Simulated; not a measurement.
# Calculated records

### Simulated STM of Pd(210)

The cell holds 11 atoms: 11 Pd. Its edges and angles: a = 3.890 Å, b = 4.764 Å, c = 25.698 Å, α = 90.0°, β = 90.0°, γ = 114.1°. Vacuum lies along c.

- method: plane-wave DFT, PBEsol, built-in PAW; Tersoff-Hamann images (and 1 further level or step)
- program: unnamed code
- settings of one run: cutoff 420 eV, 18×14×1 k-mesh, Fermi-Dirac occupations, smearing width 0.05 eV, surface Pd(210), biases (-0.2, -0.7, -1.5, 0.2, 0.7, 1.5) V, heights (3, 4.5) Å
- cost: 4 runs, 8.8 min in all on 4 threads of Arm Neoverse V2, shared host (the runs of this entry)
- notes: The program’s warnings: xc potential rough in thin density. The in-plane cell was held at the value typed in, not relaxed. Spin-orbit coupling is left out, which matters for the bands of elements this heavy.
- work function: 4.91 eV
- filled states, sample bias -0.2 V, setpoint the mean density at 3 Å: corrugation 0.76 Å, highest over Pd
- filled states, sample bias -0.2 V, setpoint the mean density at 4.5 Å: corrugation 0.35 Å, highest over Pd
- filled states, sample bias -0.7 V, setpoint the mean density at 3 Å: corrugation 0.57 Å, highest over Pd
- filled states, sample bias -0.7 V, setpoint the mean density at 4.5 Å: corrugation 0.25 Å, highest over Pd
- filled states, sample bias -1.5 V, setpoint the mean density at 3 Å: corrugation 0.50 Å, highest over Pd
- filled states, sample bias -1.5 V, setpoint the mean density at 4.5 Å: corrugation 0.21 Å, highest over Pd
- empty states, sample bias +0.2 V, setpoint the mean density at 3 Å: corrugation 0.70 Å, highest over Pd
- empty states, sample bias +0.2 V, setpoint the mean density at 4.5 Å: corrugation 0.34 Å, highest over Pd
- empty states, sample bias +0.7 V, setpoint the mean density at 3 Å: corrugation 0.47 Å, highest over Pd
- empty states, sample bias +0.7 V, setpoint the mean density at 4.5 Å: corrugation 0.18 Å, highest over Pd
- empty states, sample bias +1.5 V, setpoint the mean density at 3 Å: corrugation 0.43 Å, highest over Pd
- empty states, sample bias +1.5 V, setpoint the mean density at 4.5 Å: corrugation 0.17 Å, highest over Pd

The bright spots lie over Pd in the filled states and over Pd in the empty states, with corrugations from 0.17 to 0.76 Å. Between 3 and 5 Å the density falls as exp(−2κz) with κ from 1.07 to 1.28 Å⁻¹, so the current drops by a factor of 8.5 to 13 per ångström.

[Hosts, paths, dates, database ids (printed as entryN), source tags and the programs' standing remarks are cut or masked in the printed files.]
